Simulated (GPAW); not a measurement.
Records of electronic-structure calculations. Some values are withheld and marked by numbers in brackets.

### Geometry or basis: what sets the conductance of ethane-1,2-dithiol between two Al chains

The cell holds 22 atoms: 14 Al, 2 S, 4 H and 2 C. Cell: a = 9.359 Å, b = 9.000 Å, c = 38.091 Å, α = 90.0°, β = 90.0°, γ = 90.0°. Regions: left lead, 7 atoms (7 Al); channel, 8 atoms (2 S, 4 H and 2 C); right lead, 7 atoms (7 Al). Vacuum lies along a and b. The structure is stacked along c, and the current runs across the ab planes.

| Quantity | Value |
| --- | --- |
| method | GPAW LCAO, PAW setups; Landauer transmission from Green's functions with principal layers (ASE), zero bias (and 2 further levels or steps) |
| program | GPAW 26.7.0 |
| settings of one run | DZP basis, PBE, grid spacing 0.2 Å, smearing width 0.1 eV, energies (-2, 2, 0.025) eV, broadening 0.0001 eV, 1×1×2 SCF mesh, 12 k-points along the leads, period 9.6 Å, temperature 300 K, bias (0.1, 0.2, 0.5, 1, 1.5, 2) V |
| cost | 7 runs, 42 min in all on 1 thread of Arm Neoverse V1, shared host (the runs of this entry) |
| notes | The leads kept an estimated spacing and the cell its length, so the junction may be under some tension or compression. The geometry comes from the orbital basis, which tends to overbind, and kept the symmetry of the start, so a structure of lower symmetry may lie lower. Semilocal functionals put molecular levels too near the Fermi level, so such conductances usually come out too high, and chain electrodes have a sharper density of states than real ones. The currents use the zero-bias T(E) throughout, which holds only while the bias is small against the distance to the nearest feature. |
| conductance | 0.0206 G₀ |
| transmission at the Fermi level, mean of the spins | [1] |
| thermopower | 57.9 μV/K |
| open channels of the lead there | 2 |

Q: Give the missing entries.

[1] transmission at the Fermi level, mean of the spins (ethane-1,2-dithiol between two Al chains): 0.0191. In the dzp basis the junction conducts 0.0206 G₀ at 300 K, with T = 0.0191 a spin at the Fermi level; the sz basis reaches that conductance within 10 %.

[Hosts, paths, dates, database ids (printed as entryN), source tags and the programs' standing remarks are cut or masked in the printed files.]
